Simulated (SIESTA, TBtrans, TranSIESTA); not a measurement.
# Green-function transport: 4 layers of Pt in Ni(111), on the host's in-plane sites, part 2 of 4

How much does the conductance of 4 layers of Pt in Ni(111), on the host's in-plane sites change when one lead's moments are turned? The current runs along the third cell vector; the first and last atoms are layers of the leads.

SIESTA 5.4.2, TranSIESTA 5.4.2 and TBtrans 5.4.2; PBE, numerical atomic orbitals (SZP), PseudoDojo norm-conserving files converted to PSML; Green functions with half-infinite leads (the session's first sound run).

So far. Step 2 (The electrode): SIESTA lists orbital radii in bohr. The longest on the lead's atoms, 6.17 bohr, is 3.26 Å, so two such orbitals overlap up to 6.53 Å; the nearest atoms of layers two apart are 14.30 Å apart. The projectors of the pseudopotentials let the Hamiltonian reach a little farther than the overlap.

## 3. Self-consistent junction, 0 V, case parallel

This step: PBE, numerical atomic orbitals (SZP), PseudoDojo norm-conserving files converted to PSML; open system by non-equilibrium Green functions (TranSIESTA 5.4.2).

The scattering region is made self-consistent with the leads attached; the density comes from a contour in the complex plane, and the charge is free to flow in or out.

DEV.fdf

```
SystemLabel DEV
NumberOfAtoms 24
NumberOfSpecies 2
%block ChemicalSpeciesLabel
  1 28 Ni
  2 78 Pt
%endblock ChemicalSpeciesLabel
LatticeConstant 1.0 Ang
%block LatticeVectors
  2.489016 0.000000 0.000000
  1.244508 2.155551 0.000000
  0.000000 0.000000 52.307795
%endblock LatticeVectors
AtomicCoordinatesFormat Ang
%block AtomicCoordinatesAndAtomicSpecies
  0.000000 0.000000 1.016136 1
  1.244508 0.718517 3.048409 1
  2.489016 1.437034 5.080682 1
  0.000000 0.000000 7.112955 1
  1.244508 0.718517 9.145228 1
  2.489016 1.437034 11.177501 1
  0.000000 0.000000 13.209774 1
  1.244508 0.718517 15.242047 1
  2.489016 1.437034 17.274320 1
  0.000000 0.000000 19.748249 2
  1.244508 0.718517 22.663833 2
  2.489016 1.437034 25.579417 2
  0.000000 0.000000 28.495001 2
  1.244508 0.718517 30.968929 1
  2.489016 1.437034 33.001202 1
  0.000000 0.000000 35.033475 1
  1.244508 0.718517 37.065748 1
  2.489016 1.437034 39.098021 1
  0.000000 0.000000 41.130294 1
  1.244508 0.718517 43.162567 1
  2.489016 1.437034 45.194840 1
  0.000000 0.000000 47.227113 1
  1.244508 0.718517 49.259386 1
  2.489016 1.437034 51.291659 1
%endblock AtomicCoordinatesAndAtomicSpecies
%block DM.InitSpin
  1 0.70
  2 0.70
  3 0.70
  4 0.70
  5 0.70
  6 0.70
  7 0.70
  8 0.70
  9 0.70
  14 0.70
  15 0.70
  16 0.70
  17 0.70
  18 0.70
  19 0.70
  20 0.70
  21 0.70
  22 0.70
  23 0.70
  24 0.70
%endblock DM.InitSpin
XC.Functional GGA
XC.Authors PBE
PAO.BasisSize SZP
PAO.EnergyShift 0.01 Ry
PAO.SplitNorm 0.15
Mesh.Cutoff 300 Ry
ElectronicTemperature 300 K
Spin polarized
MaxSCFIterations 200
SCF.MustConverge true
SCF.DM.Tolerance 0.002
SCF.H.Tolerance 0.03 eV
TS.SCF.DM.Tolerance 0.0001
TS.SCF.H.Tolerance 2.205e-04 Ry
SCF.Mixer.Method Pulay
SCF.Mixer.Weight 0.05
SCF.Mixer.History 10
WriteMullikenPop 1
%block kgrid.MonkhorstPack
  10 0 0 0.0
  0 10 0 0.0
  0 0 2 0.0
%endblock kgrid.MonkhorstPack
%block TS.Elecs
  Left
  Right
%endblock TS.Elecs
%block TS.Elec.Left
  HS ELEC.TSHS
  DM-init bulk
  chemical-potential Left
  semi-inf-direction -A3
  electrode-position 1
  bulk true
  Eta 0.0001 eV
  Out-of-core true
  tbt.Out-of-core false
%endblock TS.Elec.Left
%block TS.Elec.Right
  HS ELEC.TSHS
  DM-init bulk
  chemical-potential Right
  semi-inf-direction +A3
  electrode-position end -1
  bulk true
  Eta 0.0001 eV
  Out-of-core true
  tbt.Out-of-core false
%endblock TS.Elec.Right
%block TS.ChemPots
  Left
  Right
%endblock TS.ChemPots
%block TS.ChemPot.Left
  mu V/2
  contour.eq
    begin
      C-Left
      T-Left
    end
%endblock TS.ChemPot.Left
%block TS.Contour.C-Left
  part circle
  from -130.0 eV + V/2 to -10 kT + V/2
  points 40
  method g-legendre
%endblock TS.Contour.C-Left
%block TS.Contour.T-Left
  part tail
  from prev to inf
  points 10
  method g-fermi
%endblock TS.Contour.T-Left
%block TS.ChemPot.Right
  mu -V/2
  contour.eq
    begin
      C-Right
      T-Right
    end
%endblock TS.ChemPot.Right
%block TS.Contour.C-Right
  part circle
  from -130.0 eV - V/2 to -10 kT - V/2
  points 40
  method g-legendre
%endblock TS.Contour.C-Right
%block TS.Contour.T-Right
  part tail
  from prev to inf
  points 10
  method g-fermi
%endblock TS.Contour.T-Right
TS.Elecs.Neglect.Principal true
TS.Contours.Eq.Pole 2.5 eV
%block TS.Contours.nEq
  neq
%endblock TS.Contours.nEq
%block TS.Contour.nEq.neq
  part line
  from -|V|/2 - 5 kT to |V|/2 + 5 kT
  delta 0.02 eV
  method mid-rule
%endblock TS.Contour.nEq.neq
Diag.ParallelOverK true
SaveElectrostaticPotential true
DM.UseSaveDM true
SolutionMethod transiesta
TS.Voltage 0 eV
TS.SCF.dQ.Converge false
TS.Contours.nEq.Eta 0.005 eV
```

Launch:

```
$ OMP_NUM_THREADS=1 mpirun -n 4 siesta DEV.fdf > parallel.scf0.out
```

Output:

```text
[set-up: chosen lines alone; mixer, timer, moment and ruler lines and repeats of a warning are left out throughout]
                           *  WELCOME TO SIESTA  *
reinit: Reading from file DEV.fdf
reinit: System Label: DEV
Semicore shell(s) with  8 electrons included in the valence for Ni
Semicore shell(s) with  8 electrons included in the valence for Pt
# WARNING: This information might be incomplete!
siesta: System type = bulk
initatomlists: Number of atoms, orbitals, and projectors:     24   312   488
redata: Spin configuration                          = collinear
redata: Mesh Cutoff                                 =   300.0000 Ry
redata: Max. number of SCF Iter                     =      200
Total number of electrons:   432.000000
siesta: k-grid: Number of k-points = 116
Electrode: Left has very few k-points in the semi-infinite direction, at least 20 is recommended.
ts: Voltage                                         =    0.0000 Volts
ts: Electronic temperature                          =  300.000000 K
ts: Solution method                                 =    BTD
ts:           >> Electrodes <<
ts: >> Left
ts:   Semi-infinite direction for electrode         = negative wrt. E3
ts:   Chemical shift                                =    0.000000 eV
ts:   Electronic temperature                        =  300.000000 K
ts:   Bulk H, S in electrode region                 =    T
ts: >> Right
ts:   Semi-infinite direction for electrode         = positive wrt. E3
ts:   Chemical shift                                =    0.000000 eV
ts:   Electronic temperature                        =  300.000000 K
ts:   Bulk H, S in electrode region                 =    T
ts:            >> Residual contour <<
ts:    Number of poles                              =   16
ts:          >> Equilibrium contour <<
 Left principal cell is perfect!
 Right principal cell is perfect!
Attempting to read DM, EDM from TSDE file... Failed...
Attempting to read DM from file... Failed...
transiesta: Initialization run using siesta
InitMesh: MESH = 24 x 24 x 576 = 331776
InitMesh: Mesh cutoff (required, used) =   300.000   335.131 Ry
[...]
iscf     Eharris(eV)        E_KS(eV)     FreeEng(eV)     dDmax    Ef(eV) dHmax(eV)
   scf:    1   -97283.758212  -102749.149048  -102749.253276  0.908034 -0.750852**********
   scf:    2  1678231.417995   467757.032924   467757.014648 19.744139-11.666049**********
   scf:    3   -56354.631870   -59568.318210   -59568.356437 18.170728  3.483873**********
   scf:    4   -90553.749378   -99949.063979   -99949.121270  3.844938 -1.259914**********
   scf:    5   -62432.504732   -93904.568288   -93904.650364  0.639058 -1.562757**********
   scf:    6  -105896.814152  -100882.349270  -100882.436045  0.174432 -1.618176**********
   scf:    7  -104646.700323  -103071.378460  -103071.453891  0.109374 -1.534102**********
   scf:    8  -105883.550481  -105319.629963  -105319.700327  0.226310 -1.360547203.256081
   scf:    9  -105252.658797  -105292.400001  -105292.466416  0.054841 -1.407299267.846625
   scf:   10  -104945.610509  -105149.573070  -105149.638298  0.088316 -1.487353424.158208
   scf:   11   -94675.733563  -102497.156594  -102497.257059  0.371272 -1.616466**********
   scf:   12  -106354.846666  -105294.594581  -105294.690515  0.232333 -1.692314355.322629
[... 103 further cycles ...]
ts-scf:   15  -122758.645697  -122758.661250  -122758.661250  0.000146 -3.495469  0.088345
ts-q:         D        E1        C1        E2        C2         dQ    Qup-Qdn
ts-q:   215.813   107.812     0.187   107.812     0.188 -0.724E-03  0.150E+02
ts-scf:   16  -122758.671370  -122758.666450  -122758.666450  0.000200 -3.495469  0.063316
ts-q:   215.812   107.812     0.188   107.812     0.188 -0.805E-04  0.150E+02
ts-scf:   17  -122758.699410  -122758.682686  -122758.682686  0.000337 -3.495469  0.034664
ts-q:   215.812   107.812     0.188   107.812     0.188 -0.374E-03  0.150E+02
ts-scf:   18  -122758.686622  -122758.684771  -122758.684771  0.000074 -3.495469  0.034136
ts-q:   215.812   107.812     0.188   107.812     0.188 -0.367E-03  0.150E+02
ts-scf:   19  -122758.684953  -122758.684859  -122758.684859  0.000004 -3.495469  0.032196
ts-q:   215.812   107.812     0.188   107.812     0.188 -0.268E-03  0.150E+02
ts-scf:   20  -122758.686862  -122758.685822  -122758.685822  0.000032 -3.495469  0.023832
ts-q:   215.812   107.812     0.188   107.812     0.188 -0.243E-03  0.150E+02
ts-scf:   21  -122758.689224  -122758.687513  -122758.687513  0.000046 -3.495469  0.020406
ts-q:   215.813   107.812     0.188   107.812     0.188  0.841E-04  0.150E+02
ts-scf:   22  -122758.696827  -122758.692045  -122758.692045  0.000136 -3.495469  0.018444
ts-q:   215.812   107.812     0.188   107.812     0.188 -0.155E-05  0.150E+02
ts-scf:   23  -122758.690766  -122758.691440  -122758.691440  0.000021 -3.495469  0.004243
ts-q:   215.812   107.812     0.188   107.812     0.188  0.565E-04  0.150E+02
ts-scf:   24  -122758.693621  -122758.692508  -122758.692508  0.000039 -3.495469  0.004280
ts-q:   215.813   107.812     0.188   107.812     0.188  0.574E-04  0.150E+02
ts-scf:   25  -122758.691886  -122758.692197  -122758.692197  0.000006 -3.495469  0.003335
ts-q:   215.812   107.812     0.188   107.812     0.188  0.304E-04  0.150E+02
ts-scf:   26  -122758.692503  -122758.692360  -122758.692360  0.000047 -3.495469  0.002306
SCF Convergence by DM+H criterion
max |DM_out - DM_in|         :     0.0000469094
max |H_out - H_in|      (eV) :     0.0023064288
     Q(TS) - Q(dev)          :     0.0000303588
SCF cycle converged after 26 iterations
[...]
siesta: E_KS(eV) =          -105484.2162
[...]
Max    0.757888    constrained
[...]
Max    0.757888    constrained
[...]
transiesta: Charge distribution, target =    432.00000
Total charge                  [Q]  :    223.50028    208.49975    432.00003
Device                        [D]  :    111.06793    104.74455
Left                          [E1] :    56.06777     51.74435
Left                 / device [C1] :     0.09943      0.08825
Right                         [E2] :    56.06777     51.74435
Right                / device [C2] :     0.09860      0.08916
Other                         [O]  :      0.09879      0.08909
Excess charge                [dQ]  :  3.03588E-05
[...]
siesta: Final energy (eV):
siesta:  Band Struct. =  -15926.799731
siesta:       Kinetic =   47523.026871
siesta:       Hartree =   70790.507998
siesta:         Edftu =       0.000000
siesta:       Eso     =       0.000000
siesta:    Ext. field =       0.000000
siesta:         Exch. =  -13538.534456
siesta:         Corr. =    -760.209529
siesta:     Bulk bias =       0.000000
siesta:   Exch.-corr. =  -14298.743985
siesta:  Ion-electron = -191030.100468
siesta:       Ion-ion =  -18468.906611
siesta:       Ekinion =       0.000000
siesta: D3 dispersion =       0.000000
siesta:         Total = -105484.216195
ts:         E-dN  =       0.000000
ts:     Band Stru =   -7834.639510
ts:       Kinetic =   21460.195192
ts:      Ion-elec = -182241.744954
ts:         Total = -122758.692360
siesta:         Fermi =      -3.495469
siesta: Atomic forces (eV/Ang):
siesta:      1   -0.000000    0.000000    0.008719
siesta:      2   -0.000000   -0.000000   -0.000228
siesta:      3    0.000000    0.000000   -0.015259
siesta:      4   -0.000000    0.000000    0.000198
siesta:      5   -0.000001   -0.000001   -0.016984
siesta:      6   -0.000007   -0.000004    0.093308
siesta:      7    0.000007    0.000004   -0.001728
siesta:      8   -0.000005   -0.000003    0.102147
siesta:      9   -0.000080   -0.000046    0.746374
siesta:     10   -0.000013   -0.000008   -0.224279
siesta:     11   -0.000017   -0.000010    0.010662
siesta:     12    0.000017    0.000010   -0.015589
siesta:     13    0.000013    0.000008    0.222004
siesta:     14    0.000080    0.000046   -0.757888
siesta:     15    0.000006    0.000004   -0.111495
siesta:     16   -0.000007   -0.000004   -0.019705
siesta:     17   -0.000005   -0.000003    0.009906
siesta:     18    0.000005    0.000003   -0.004776
siesta:     19    0.000007    0.000004   -0.060538
siesta:     20   -0.000000   -0.000000    0.002713
siesta:     21    0.000000   -0.000000   -0.000218
siesta:     22   -0.000000    0.000000    0.015289
siesta:     23    0.000000    0.000000    0.000256
siesta:     24    0.000000    0.000000   -0.008694
siesta: ----------------------------------------
siesta:    Tot    0.000000    0.000000   -0.025808
[...]
WARNING: BASIS_ENTHALPY and BASIS_HARRIS_ENTHALPY files are deprecated. They will be removed in future releases.
[...]
Mulliken Atomic Populations:
Atom #   charge [q] valence [e]      Sz [e]  Species
     1     0.000026   17.999974    0.722197  Ni
     2    -0.000047   18.000047    0.722166  Ni
     3     0.000021   17.999979    0.722193  Ni
     4     0.000021   17.999979    0.722193  Ni
     5    -0.000057   18.000057    0.722158  Ni
     6     0.000137   17.999863    0.722942  Ni
     7    -0.008490   18.008490    0.725760  Ni
     8    -0.055253   18.055253    0.754486  Ni
     9     0.133272   17.866728    0.843686  Ni
    10    -0.070097   18.070097    0.102380  Pt
    11     0.000443   17.999557    0.021492  Pt
    12     0.000457   17.999543    0.021489  Pt
    13    -0.070086   18.070086    0.102393  Pt
    14     0.133335   17.866665    0.843727  Ni
    15    -0.055058   18.055058    0.754572  Ni
    16    -0.006517   18.006517    0.725469  Ni
    17    -0.001611   18.001611    0.720057  Ni
    18    -0.000590   18.000590    0.718180  Ni
    19     0.000108   17.999892    0.722067  Ni
    20    -0.000067   18.000067    0.722170  Ni
    21     0.000021   17.999979    0.722193  Ni
    22     0.000021   17.999979    0.722193  Ni
    23    -0.000048   18.000048    0.722165  Ni
    24     0.000026   17.999974    0.722197  Ni
-------------------------------------------
 Total    -0.000030               15.000524
[...]
Job completed
Job completed
```

Run time: 21 min. Hardware: 4 MPI ranks of Arm Neoverse V1, shared host; peak memory 0.96 GiB.

This step gave:

| Property | Result |
| --- | --- |
| orbitals | 312 |
| excess charge of the open region | 3.04e-5 e |

Mulliken moment by atom:

```tsv
atom	Mulliken moment (μB)
Ni1	0.722
Ni2	0.722
Ni3	0.722
Ni4	0.722
Ni5	0.722
Ni6	0.723
Ni7	0.726
Ni8	0.755
Ni9	0.843
Pt10	0.102
Pt11	0.022
Pt12	0.022
Pt13	0.102
Ni14	0.844
Ni15	0.755
Ni16	0.725
Ni17	0.720
Ni18	0.718
Ni19	0.722
Ni20	0.722
Ni21	0.722
Ni22	0.722
Ni23	0.722
Ni24	0.722
```

The open region is not held to a fixed charge; it ends 3.0e-5 electron over neutrality, which is small.

(Continued in part 3 of 4.)

[Logs are printed without paths, hosts, clocks, repeated set-up lines and the standing remarks that a program may print on its own settings, such as how far it seeks lower states.]

[Hosts, paths, dates, database ids (printed as entryN), source tags and the programs' standing remarks are cut or masked in the printed files.]

[The hand estimate by Mott's formula is printed only where it lies within 25 % of the full integral.]
